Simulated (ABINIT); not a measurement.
Computed results, one entry a study.

```cif
data_nbsi3
_symmetry_space_group_name_H-M 'Pm-3m'
_symmetry_Int_Tables_number 221
_cell_length_a 3.8408
_cell_length_b 3.8408
_cell_length_c 3.8408
_cell_angle_alpha 90.000
_cell_angle_beta 90.000
_cell_angle_gamma 90.000
_cell_volume 56.66
loop_
_atom_site_label
_atom_site_type_symbol
_atom_site_symmetry_multiplicity
_atom_site_Wyckoff_symbol
_atom_site_fract_x
_atom_site_fract_y
_atom_site_fract_z
_atom_site_occupancy
Nb1 Nb 1 a 0.00000 0.00000 0.00000 1
Si1 Si 3 c 0.00000 0.50000 0.50000 1
_calc_subject 'NbSi3 (Pm-3m): zone-centre phonons'
_calc_method 'DFT LDA, scalar-relativistic, plane waves, JTH PAW pseudopotentials'
_calc_program 'ABINIT 10.8.3'
_calc_settings_of_one_run 'cutoff 18 Ha, 8×8×8 k-mesh, nonlocal form spherical harmonics, fermi-dirac occupations, smearing width 0.01 Ha, q point (0, 0, 0), tolvrs 1.00e-10'
_calc_notes 'The structure was built from a prototype and need not be the compound’s stable phase. In a metal the frequencies hang on the k mesh and the smearing, most of all near Kohn anomalies. The runs are without spin polarisation, although the cell has an odd electron count or an open d or f shell, so a magnetic state was not tested.'
_calc_space_group_after_relaxation 'Pm-3m'
_calc_volume_per_atom '14.2 Å³'
_calc_highest_optical_zone_centre_mode_no_lo_to_term '264.0 cm⁻¹'
_calc_lowest_optical_zone_centre_mode '-78.4 cm⁻¹'
_calc_imaginary_optical_modes_at_the_zone_centre_no_q_mesh_in_this_session 'yes'
```

Measured cost of this study's runs, whether or not they are used above (ABINIT, LDA, NbSi3, 4 atoms), on shared hosts:

| run | k-mesh | cutoff | hardware | wall time |
| --- | --- | --- | --- | --- |
| single point | 6×6×6 | 18 Ha | 4 MPI ranks of Arm Neoverse V2 | 7 s |
| relax cell and atoms | 4×4×4 | 20 Ha | 4 MPI ranks of Arm Neoverse V2 | 26 s |
| relax cell and atoms | 8×8×8 | 24 Ha | 4 MPI ranks of Arm Neoverse V2 | 79 s |
| single point | 8×8×8 | 18 Ha | 4 MPI ranks of Arm Neoverse V2 | 27 s |
| zone-centre linear response | 8×8×8 | 18 Ha | 4 MPI ranks of Arm Neoverse V2 | 2.3 min |
| zone-centre analysis | 8×8×8 | 18 Ha | 1 thread of Arm Neoverse V2 | 0.5 s |

Each time is that of one step. Some steps read the files of earlier runs, which need not all be listed here.

[Host names and launcher messages were left out of these logs when they were recorded.]

[Logs are printed without paths, hosts, clocks, repeated set-up lines and the standing remarks that a program may print on its own settings, such as how far it seeks lower states.]

[Hosts, paths, dates, database ids (printed as entryN), source tags and the programs' standing remarks are cut or masked in the printed files.]
